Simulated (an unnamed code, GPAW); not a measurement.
# CO in line between two Ti chains: relaxation, then transmission at several levels

How well does CO in line between two Ti chains conduct once its atoms have relaxed, and how much do cheaper levels lose?

Calculated with GPAW 26.7.0 and the unnamed code; unnamed-code plane waves; relaxation of the junction with the lead ends held; PAW set soft_1, in the first sound run; inputs show where later runs differ.

### Step 1. Starting point

The cell holds 18 atoms: 16 Ti, 1 C and 1 O. Its edges and angles: a = 9.000 Å, b = 9.000 Å, c = 38.948 Å, α = 90.0°, β = 90.0°, γ = 90.0°. Regions: left lead, 8 atoms (8 Ti); channel, 2 atoms (1 C and 1 O); right lead, 8 atoms (8 Ti). Vacuum lies along a and b. The structure is stacked along c, and the current runs across the ab planes.

### Step 2. Relaxation

Transmission follows bond lengths closely, so the atoms between the held lead ends are relaxed first, from a slightly shaken start that lets symmetry break.

input.yaml reads:

```yaml
crystal:
  lattice:
    - [9.0, 0.0, 0.0]
    - [0.0, 9.0, 0.0]
    - [0.0, 0.0, 38.9481]
  atoms:
    - { symbol: Ti, position: [0.5, 0.5, 0.0295264724] }
    - { symbol: Ti, position: [0.5, 0.5, 0.0885794172] }
    - { symbol: Ti, position: [0.5, 0.5, 0.147632362] }
    - { symbol: Ti, position: [0.5, 0.5, 0.2066853069] }
    - { symbol: Ti, position: [0.5, 0.5, 0.2657382517] }
    - { symbol: Ti, position: [0.5, 0.5, 0.3247911965] }
    - { symbol: Ti, position: [0.4985588666, 0.4962330108, 0.3843631733] }
    - { symbol: Ti, position: [0.4963072847, 0.5067130519, 0.4436088888] }
    - { symbol: C, position: [0.4988024569, 0.5019017191, 0.4877631431] }
    - { symbol: O, position: [0.5094465647, 0.4969224511, 0.5171254108] }
    - { symbol: Ti, position: [0.5017258021, 0.4990681632, 0.5579441859] }
    - { symbol: Ti, position: [0.5016892477, 0.5035874695, 0.6157507819] }
    - { symbol: Ti, position: [0.5, 0.5, 0.6752088035] }
    - { symbol: Ti, position: [0.5, 0.5, 0.7342617483] }
    - { symbol: Ti, position: [0.5, 0.5, 0.7933146931] }
    - { symbol: Ti, position: [0.5, 0.5, 0.852367638] }
    - { symbol: Ti, position: [0.5, 0.5, 0.9114205828] }
    - { symbol: Ti, position: [0.5, 0.5, 0.9704735276] }
kpoints:
  mp_grid: { grid: [1, 1, 2] }
hamiltonian:
  xc: pbe
  pseudopotentials: { kind: paw, paw: { folder: soft_1 } }
scf:
  occupations: { method: fermi_dirac, width: 0.1 }
relax:
  f_tol: 0.03
  max_steps: 80
  constraints: [{ sites: [0, 1, 2, 3, 4, 5, 12, 13, 14, 15, 16, 17] }]
```

On the command line:

```
dft run input.yaml --threads 4 --pin off --max-ram 8192MiB --backend cpu --events-out ev --progress --plain --runs-dir out
```

Numbers of over 12 decimals in the logs are rounded to 6 here.

What it wrote:

```text
Engine: dft, x86_64-unknown-linux-gnu
Pseudopotentials: kind: paw
Pseudopotential: Ti, paw, valence charge 12, recommended cutoff 420 eV (normal), soft_1/Ti.paw
Pseudopotential: C, paw, valence charge 4, recommended cutoff 420 eV (normal), soft_1/C.paw
Pseudopotential: O, paw, valence charge 6, recommended cutoff 420 eV (normal), soft_1/O.paw
Functional definition: PBE
  parameter kappa = 0.804
  parameter beta = 0.066725
  exchange = pbe_x(kappa = kappa, mu = beta*pi^2/3)
  correlation = pbe_c(beta = beta)
Crystal: 18 atoms, lattice volume = 3154.796 Å³
Basis set: ecut = 420 eV, 61583 PW (Γ), exchange–correlation on 128×128×540 points (8 copies of the dense FFT grid, shifted against one another)
Bands: 122, of which v1, the nominal top of the filled ones, is band 101 counted from 1 (100 counted from 0)
Symmetry: 1 space group operations
Space group: P1 (ITA 1), of the structure as read, at distance tolerance 1.5e-4 Å
k-points: 2
Non-local potential: Ti, projectors of the file, l = 0: 3, l = 1: 2, l = 2: 3, l = 3: 1
Non-local potential: C, projectors of the file, l = 0: 2, l = 1: 2, l = 2: 1
Non-local potential: O, projectors of the file, l = 0: 2, l = 1: 2, l = 2: 1
PAW form: soft (Blöchl's): semilocal exchange-correlation on the pseudo side does not see the compensation charge
PAW one-centre angular grid: Ti, 590 points (default); XC on 64 Gauss nodes
PAW one-centre angular grid: C, 110 points (default); XC on 64 Gauss nodes
PAW one-centre angular grid: O, 110 points (default); XC on 64 Gauss nodes
Initial density: superposition of atomic densities (neutral atoms: chi_scale 0, normalization atom)
Initial wavefunctions: pseudopotential atomic-orbital guess
Functional: x = pbe(κ = 0.804, μ = 0.219515), c = pbe(β = 0.066725)
SCF iter   1: F=—  HF=-40780.679369 eV  |F-HF|=—  |Δ(HF+E_count)|=         —  Δρ=4.62e-2  dr2=1.06e2  ethr=3.10e-3  ⟨swp⟩=7.5  Hψ=1962  notcnv=0
automatic band count: the SCF goes on with 143 bands, as 122 were too few: the levels above may hold too much charge
preconditioner: auto → LDOS  [metal: Δε(μ)=0.027 eV  Ē_g=2.398 eV  σ=0.100 eV  W_gap=0.07  n_scr=288 (ndim 8)  ℏωp=5.4 eV  f_vac=0.659  D(μ)=36.40/eV (n_scr^D=148)  β→1.0]
SCF iter   2: F=—  HF=-40761.824895 eV  |F-HF|=—  |Δ(HF+E_count)|=    1.89e1  Δρ=5.35e-2  dr2=1.96e2  ethr=3.10e-3  ⟨swp⟩=16.0  Hψ=1940  notcnv=0  defer=1
SCF iter   3: F=—  HF=-40753.734571 eV  |F-HF|=—  |Δ(HF+E_count)|=    8.09e0  Δρ=1.27e-2  dr2=1.45e1  ethr=3.10e-3  ⟨swp⟩=14.0  Hψ=1421  notcnv=0
SCF iter   4: F=—  HF=-40752.694663 eV  |F-HF|=—  |Δ(HF+E_count)|=    1.04e0  Δρ=6.89e-3  dr2=4.26e0  ethr=3.10e-3  ⟨swp⟩=6.0  Hψ=820  notcnv=0
SCF iter   5: F=—  HF=-40752.438844 eV  |F-HF|=—  |Δ(HF+E_count)|=   2.56e-1  Δρ=5.98e-3  dr2=2.14e0  ethr=2.11e-3  ⟨swp⟩=13.0  Hψ=1034  notcnv=0
SCF iter   6: F=—  HF=-40752.262169 eV  |F-HF|=—  |Δ(HF+E_count)|=   1.77e-1  Δρ=3.78e-3  dr2=2.04e0  ethr=1.06e-3  ⟨swp⟩=9.5  Hψ=772  notcnv=0  defer=1
SCF iter   7: F=—  HF=-40752.250486 eV  |F-HF|=—  |Δ(HF+E_count)|=   1.17e-2  Δρ=1.15e-3  dr2=8.37e-2  ethr=1.01e-3  ⟨swp⟩=1.0  Hψ=330  notcnv=0
SCF iter   8: F=—  HF=-40752.252354 eV  |F-HF|=—  |Δ(HF+E_count)|=   1.87e-3  Δρ=8.23e-4  dr2=9.30e-2  ethr=4.14e-5  ⟨swp⟩=2.0  Hψ=331  notcnv=0
SCF iter   9: F=—  HF=-40752.252289 eV  |F-HF|=—  |Δ(HF+E_count)|=   6.45e-5  Δρ=4.92e-4  dr2=2.38e-2  ethr=4.14e-5  ⟨swp⟩=1.0  Hψ=286  notcnv=0
SCF iter  10: F=—  HF=-40752.251896 eV  |F-HF|=—  |Δ(HF+E_count)|=   3.94e-4  Δρ=1.73e-4  dr2=2.32e-3  ethr=1.18e-5  ⟨swp⟩=1.0  Hψ=286  notcnv=0
SCF iter  11: F=—  HF=-40752.251875 eV  |F-HF|=—  |Δ(HF+E_count)|=   2.05e-5  Δρ=7.61e-5  dr2=7.54e-4  ethr=1.15e-6  ⟨swp⟩=3.0  Hψ=470  notcnv=0
SCF iter  12: F=—  HF=-40752.251893 eV  |F-HF|=—  |Δ(HF+E_count)|=   1.80e-5  Δρ=2.49e-5  dr2=3.94e-5  ethr=3.73e-7  ⟨swp⟩=2.0  Hψ=291  notcnv=0
SCF iter  13: F=-40752.251892 eV  HF=-40752.251897 eV  |F-HF|=5.28e-6  |Δ(HF+E_count)|=   3.64e-6  Δρ=8.46e-6  dr2=7.07e-6  ethr=1.11e-8  ⟨swp⟩=6.0  Hψ=845  notcnv=0
SCF 1 converged in 13 iterations: F = -40752.251892 eV  dr2 = 7.07e-6
  greatest PAW one-centre occupation: 0.999 electrons in one spin orbital (limit 2), on the Ti atom at site 10 (counted from 0), in its partial waves of l = 0
relax step   1: F+E_penalty+E_count = -40752.25189175 eV  Δ(F+E_penalty+E_count) = +0.000e0 eV  max|allowed force component| = 1.140e1 eV/Å  Δτ_max = 0.0000 Å  (13 SCF iters, dr2 threshold 2.25e-5 eV, accepted)
Bands: 143, of which v1, the nominal top of the filled ones, is band 101 counted from 1 (100 counted from 0)
Initial density: handed on by an earlier stage of this run
Initial wavefunctions: those handed on with the density
SCF iter   1: F=—  HF=-40754.402018 eV  |F-HF|=—  |Δ(HF+E_count)|=         —  Δρ=1.10e-2  dr2=1.77e1  ethr=3.10e-3  ⟨swp⟩=6.0  Hψ=728  notcnv=0
preconditioner: auto → LDOS  [metal: Δε(μ)=0.003 eV  Ē_g=2.074 eV  σ=0.100 eV  W_gap=0.01  n_scr=288 (ndim 8)  ℏωp=5.5 eV  f_vac=0.694  D(μ)=60.69/eV (n_scr^D=346)  β→1.0]
SCF iter   2: F=—  HF=-40754.028170 eV  |F-HF|=—  |Δ(HF+E_count)|=   3.74e-1  Δρ=4.84e-3  dr2=1.58e0  ethr=3.10e-3  ⟨swp⟩=2.0  Hψ=570  notcnv=0
SCF iter   3: F=—  HF=-40753.952950 eV  |F-HF|=—  |Δ(HF+E_count)|=   7.52e-2  Δρ=3.30e-3  dr2=7.69e-1  ethr=7.83e-4  ⟨swp⟩=2.0  Hψ=540  notcnv=0
SCF iter   4: F=—  HF=-40753.913686 eV  |F-HF|=—  |Δ(HF+E_count)|=   3.93e-2  Δρ=1.30e-3  dr2=1.24e-1  ethr=3.81e-4  ⟨swp⟩=2.0  Hψ=288  notcnv=0
SCF iter   5: F=—  HF=-40753.909511 eV  |F-HF|=—  |Δ(HF+E_count)|=   4.18e-3  Δρ=6.74e-4  dr2=3.57e-2  ethr=6.14e-5  ⟨swp⟩=1.5  Hψ=287  notcnv=0
SCF iter   6: F=—  HF=-40753.908379 eV  |F-HF|=—  |Δ(HF+E_count)|=   1.13e-3  Δρ=2.28e-4  dr2=5.53e-3  ethr=1.77e-5  ⟨swp⟩=2.0  Hψ=360  notcnv=0
SCF iter   7: F=—  HF=-40753.908445 eV  |F-HF|=—  |Δ(HF+E_count)|=   6.68e-5  Δρ=1.16e-4  dr2=1.14e-3  ethr=2.74e-6  ⟨swp⟩=2.0  Hψ=292  notcnv=0
SCF iter   8: F=—  HF=-40753.908408 eV  |F-HF|=—  |Δ(HF+E_count)|=   3.73e-5  Δρ=4.41e-5  dr2=1.43e-4  ethr=5.64e-7  ⟨swp⟩=2.0  Hψ=298  notcnv=0
SCF iter   9: F=-40753.908374 eV  HF=-40753.908408 eV  |F-HF|=3.33e-5  |Δ(HF+E_count)|=   5.87e-7  Δρ=2.22e-5  dr2=4.00e-5  ethr=4.95e-8  ⟨swp⟩=3.0  Hψ=908  notcnv=0
SCF 2 converged in 9 iterations: F = -40753.908374 eV  dr2 = 4.00e-5
relax step   2: F+E_penalty+E_count = -40753.90837430 eV  Δ(F+E_penalty+E_count) = -1.656e0 eV  max|allowed force component| = 5.582e0 eV/Å  Δτ_max = 0.1448 Å  (9 SCF iters, dr2 threshold 1.00e-4 eV, accepted)
SCF iter   1: F=—  HF=-40755.028522 eV  |F-HF|=—  |Δ(HF+E_count)|=         —  Δρ=1.11e-2  dr2=1.90e1  ethr=3.10e-3  ⟨swp⟩=6.0  Hψ=778  notcnv=0
[...]
relax step   7: F+E_penalty+E_count = -40755.74387519 eV  Δ(F+E_penalty+E_count) = -1.711e-1 eV  max|allowed force component| = 1.085e0 eV/Å  Δτ_max = 0.1997 Å  (9 SCF iters, dr2 threshold 1.00e-4 eV, accepted)
relax step   8: F+E_penalty+E_count = -40755.90352597 eV  Δ(F+E_penalty+E_count) = -1.597e-1 eV  max|allowed force component| = 5.982e-1 eV/Å  Δτ_max = 0.1911 Å  (9 SCF iters, dr2 threshold 1.00e-4 eV, accepted)
relax step   9: F+E_penalty+E_count = -40756.05756629 eV  Δ(F+E_penalty+E_count) = -1.540e-1 eV  max|allowed force component| = 5.605e-1 eV/Å  Δτ_max = 0.1957 Å  (9 SCF iters, dr2 threshold 1.00e-4 eV, accepted)
relax step  10: F+E_penalty+E_count = -40756.15313716 eV  Δ(F+E_penalty+E_count) = -9.557e-2 eV  max|allowed force component| = 6.005e-1 eV/Å  Δτ_max = 0.1946 Å  (9 SCF iters, dr2 threshold 9.55e-5 eV, accepted)
relax step  11: F+E_penalty+E_count = -40756.22623857 eV  Δ(F+E_penalty+E_count) = -7.310e-2 eV  max|allowed force component| = 3.019e-1 eV/Å  Δτ_max = 0.1998 Å  (10 SCF iters, dr2 threshold 1.00e-4 eV, accepted)
relax step  12: F+E_penalty+E_count = -40756.24379587 eV  Δ(F+E_penalty+E_count) = -1.756e-2 eV  max|allowed force component| = 3.800e-1 eV/Å  Δτ_max = 0.1914 Å  (11 SCF iters, dr2 threshold 2.30e-5 eV, accepted)
relax step  13: F+E_penalty+E_count = -40756.23582730 eV  Δ(F+E_penalty+E_count) = +7.969e-3 eV  max|allowed force component| = 3.774e-1 eV/Å  Δτ_max = 0.1999 Å  (10 SCF iters, dr2 threshold 3.65e-5 eV, rejected (line search))
relax step  14: F+E_penalty+E_count = -40756.26078092 eV  Δ(F+E_penalty+E_count) = -1.699e-2 eV  max|allowed force component| = 8.178e-2 eV/Å  Δτ_max = 0.0999 Å  (13 SCF iters, accepted)
relax step  15: F+E_penalty+E_count = -40756.26145594 eV  Δ(F+E_penalty+E_count) = -6.750e-4 eV  max|allowed force component| = 3.191e-1 eV/Å  Δτ_max = 0.1000 Å  (12 SCF iters, accepted)
relax step  16: F+E_penalty+E_count = -40756.26413461 eV  Δ(F+E_penalty+E_count) = -2.679e-3 eV  max|allowed force component| = 3.353e-2 eV/Å  Δτ_max = 0.0346 Å  (9 SCF iters, dr2 threshold 6.36e-6 eV, accepted)
relax step  17: F+E_penalty+E_count = -40756.26412436 eV  Δ(F+E_penalty+E_count) = +1.025e-5 eV  max|allowed force component| = 4.662e-2 eV/Å  Δτ_max = 0.0334 Å  (11 SCF iters, rejected (line search))
relax step  18: F+E_penalty+E_count = -40756.26413870 eV  Δ(F+E_penalty+E_count) = -4.090e-6 eV  max|allowed force component| = 3.334e-2 eV/Å  Δτ_max = 0.0000 Å  (11 SCF iters, accepted)
relax step  19: F+E_penalty+E_count = -40756.26412296 eV  Δ(F+E_penalty+E_count) = +1.574e-5 eV  max|allowed force component| = 4.803e-2 eV/Å  Δτ_max = 0.0349 Å  (11 SCF iters, rejected (line search))
SCF iter   1: F=—  HF=-40756.270721 eV  |F-HF|=—  |Δ(HF+E_count)|=         —  Δρ=1.23e-3  dr2=9.95e-2  ethr=2.65e-4  ⟨swp⟩=2.0  Hψ=595  notcnv=0
preconditioner: auto → LDOS  [metal: Δε(μ)=0.008 eV  Ē_g=2.177 eV  σ=0.100 eV  W_gap=0.02  n_scr=288 (ndim 8)  ℏωp=5.5 eV  f_vac=0.695  D(μ)=59.59/eV (n_scr^D=346)  β→1.0]
SCF iter   2: F=—  HF=-40756.267020 eV  |F-HF|=—  |Δ(HF+E_count)|=   3.70e-3  Δρ=8.42e-4  dr2=3.79e-2  ethr=4.92e-5  ⟨swp⟩=2.0  Hψ=485  notcnv=0
SCF iter   3: F=—  HF=-40756.264640 eV  |F-HF|=—  |Δ(HF+E_count)|=   2.38e-3  Δρ=3.75e-4  dr2=1.06e-2  ethr=1.88e-5  ⟨swp⟩=2.0  Hψ=358  notcnv=0
SCF iter   4: F=—  HF=-40756.264246 eV  |F-HF|=—  |Δ(HF+E_count)|=   3.94e-4  Δρ=2.02e-4  dr2=2.66e-3  ethr=5.25e-6  ⟨swp⟩=2.0  Hψ=320  notcnv=0
SCF iter   5: F=—  HF=-40756.264109 eV  |F-HF|=—  |Δ(HF+E_count)|=   1.37e-4  Δρ=1.07e-4  dr2=7.11e-4  ethr=1.32e-6  ⟨swp⟩=2.0  Hψ=344  notcnv=0
SCF iter   6: F=—  HF=-40756.264076 eV  |F-HF|=—  |Δ(HF+E_count)|=   3.30e-5  Δρ=5.78e-5  dr2=2.36e-4  ethr=3.52e-7  ⟨swp⟩=2.0  Hψ=366  notcnv=0
SCF iter   7: F=—  HF=-40756.264018 eV  |F-HF|=—  |Δ(HF+E_count)|=   5.78e-5  Δρ=1.73e-5  dr2=1.85e-5  ethr=1.17e-7  ⟨swp⟩=2.0  Hψ=346  notcnv=0
SCF iter   8: F=—  HF=-40756.264358 eV  |F-HF|=—  |Δ(HF+E_count)|=   3.39e-4  Δρ=7.78e-6  dr2=3.08e-6  ethr=9.18e-9  ⟨swp⟩=2.0  Hψ=501  notcnv=0
SCF iter   9: F=—  HF=-40756.264358 eV  |F-HF|=—  |Δ(HF+E_count)|=   5.08e-7  Δρ=3.48e-6  dr2=6.87e-7  ethr=1.53e-9  ⟨swp⟩=2.0  Hψ=354  notcnv=0
SCF iter  10: F=—  HF=-40756.264358 eV  |F-HF|=—  |Δ(HF+E_count)|=   1.09e-7  Δρ=1.56e-6  dr2=1.49e-7  ethr=3.40e-10  ⟨swp⟩=2.0  Hψ=366  notcnv=0
SCF iter  11: F=-40756.264358 eV  HF=-40756.264358 eV  |F-HF|=1.89e-9  |Δ(HF+E_count)|=   3.31e-8  Δρ=7.51e-7  dr2=3.09e-8  ethr=4.95e-11  ⟨swp⟩=4.0  Hψ=767  notcnv=0
SCF 20 converged in 11 iterations: F = -40756.264358 eV  dr2 = 3.09e-8
relax step  20: F+E_penalty+E_count = -40756.26435831 eV  Δ(F+E_penalty+E_count) = -2.196e-4 eV  max|allowed force component| = 1.683e-2 eV/Å  Δτ_max = 0.0174 Å  (11 SCF iters, accepted)
SCF converged after 11 iterations
Free energy (F): -40756.264358 eV
Harris-Foulkes:  -40756.264358 eV  (|F-HF|=1.89e-9)
Internal energy: -40754.389007 eV  (E = F + TS)
E sigma→0 (E₀):  -40755.326683 eV
Entropy (-TS):   -1.875351 eV (-104.186 meV/atom)
Fermi energy:    -1.805771 eV
--- Per-component energies (eV) ---
  E_band       = -5510.382074
  E_kinetic    = 4797.162166
  E_local      = -48600.729379  (includes V_loc(G=0)·N_el)
  E_nonlocal   = 1114.683994
  E_hartree    = 21247.180202
  E_xc         = -1932.573007
  E_vxc        = -2415.457426  (∫ρ·V_xc dr)
  E_paw        = -16979.394207  (= ΣΔE_a)
  E_vpaw       = -2900.403514  (= ΣTr[D̂ρ^β])
  E_aug_tail   = -0.000481  (compensation charges beyond the density's cutoff)
  E_ewald      = -400.718295
  E_smearing   = -1.875351  (= −TS)
  E_closure    = -0.000000  (closes the sum)
  Σ components = -40756.264358   (vs F -40756.264358, Δ=0.00e0)
--- Forces (eV/Å), atoms counted from 1 ---
  atom   1  Ti    -0.00145445    -0.00007795    -0.01954531
  atom   2  Ti    -0.00048110     0.00163766     0.05373988
  atom   3  Ti    -0.00101939     0.01007546    -0.04396056
  atom   4  Ti    -0.00673697     0.02203982     0.03186352
  atom   5  Ti     0.02017470    -0.21518623    -0.09336127
  atom   6  Ti    -0.01853630     0.20895230     0.22163678
  atom   7  Ti     0.00789454     0.00015036     0.00115906
  atom   8  Ti    -0.00284540     0.00026443    -0.00188294
  atom   9  C      0.00475572    -0.00611376     0.01682587
  atom  10  O     -0.00183352     0.00073180    -0.01655324
  atom  11  Ti    -0.00054584     0.00009836    -0.00551951
  atom  12  Ti     0.00061352    -0.00005032     0.00023878
  atom  13  Ti    -0.00160239    -0.02583943     1.38294305
  atom  14  Ti     0.00065499     0.00484420    -2.11267367
  atom  15  Ti    -0.00173807    -0.00165340     0.88142166
  atom  16  Ti     0.00275013     0.00180735    -0.44780330
  atom  17  Ti    -0.00281713    -0.00090128     0.22958938
  atom  18  Ti     0.00275061    -0.00082409    -0.07817987
  max |Σ_I F_I| component: 6.17e-5 eV/Å
--- Relaxed structure (20 steps of the walk, 17 accepted, 0 SCFs on fresh bases) ---
  F+E_penalty+E_count = -40756.26435831 eV   max|allowed force component| = 1.683e-2 eV/Å
  atoms:
    - { symbol: Ti, position: [0.5, 0.5, 0.0295264724] }
    - { symbol: Ti, position: [0.5, 0.5, 0.0885794172] }
    - { symbol: Ti, position: [0.5, 0.5, 0.147632362] }
    - { symbol: Ti, position: [0.5, 0.5, 0.2066853069] }
    - { symbol: Ti, position: [0.5, 0.5, 0.2657382517] }
    - { symbol: Ti, position: [0.5, 0.5, 0.3247911965] }
    - { symbol: Ti, position: [0.513121, 0.365578, 0.371094] }
    - { symbol: Ti, position: [0.468941, 0.508833, 0.408525] }
    - { symbol: C, position: [0.490593, 0.470705, 0.459158] }
    - { symbol: O, position: [0.498246, 0.466669, 0.490326] }
    - { symbol: Ti, position: [0.496255, 0.478338, 0.544852] }
    - { symbol: Ti, position: [0.497860, 0.486661, 0.592807] }
    - { symbol: Ti, position: [0.5, 0.5, 0.6752088035] }
    - { symbol: Ti, position: [0.5, 0.5, 0.7342617483] }
    - { symbol: Ti, position: [0.5, 0.5, 0.793315] }
    - { symbol: Ti, position: [0.5, 0.5, 0.852368] }
    - { symbol: Ti, position: [0.5, 0.5, 0.911421] }
    - { symbol: Ti, position: [0.5, 0.5, 0.9704735276] }
```

Run time: 3.9 min. Hardware: 4 threads of Intel Xeon Platinum 8375C at 2.90GHz (Ice Lake), shared host; peak memory 4.7 GiB.

This run has no spin polarisation, although Ti can carry a moment.

Relaxation path:

```csv
step,energy less that of the first step (eV),largest force component (eV/Å)
1,0.0000,11.3977
2,-1.6565,5.5823
3,-2.3346,2.4603
4,-2.8050,2.2414
5,-3.0821,1.3268
6,-3.3209,0.7748
7,-3.4920,1.0852
8,-3.6516,0.5982
9,-3.8057,0.5605
10,-3.9012,0.6005
11,-3.9743,0.3019
12,-3.9919,0.3800
13,-3.9839,0.3774
14,-4.0089,0.0818
15,-4.0096,0.3191
16,-4.0122,0.0335
17,-4.0122,0.0466
18,-4.0122,0.0333
19,-4.0122,0.0480
20,-4.0125,0.0168
```

Relaxation steps 13, 17, 19 were tried and not accepted.

The atoms that moved most (Å):

```csv
atom,dx,dy,dz,length
Ti8,-0.246,0.019,-1.366,1.389
Ti7,0.131,-1.176,-0.517,1.291
C9,-0.074,-0.281,-1.114,1.151
O10,-0.101,-0.272,-1.044,1.083
Ti12,-0.034,-0.152,-0.894,0.907
Ti11,-0.049,-0.187,-0.510,0.545
```

This step gave:

```
free energy         : -40756.2644 eV
smearing term TS    : 1.875 eV
symmetry operations : 1
```

The relaxation lowered the energy of the cell by 4.01 eV.

[end of part 1 of 3]

[Logs are printed without paths, hosts, clocks, repeated set-up lines and the standing remarks that a program may print on its own settings, such as how far it seeks lower states.]

[Hosts, paths, dates, database ids (printed as entryN), source tags and the programs' standing remarks are cut or masked in the printed files.]
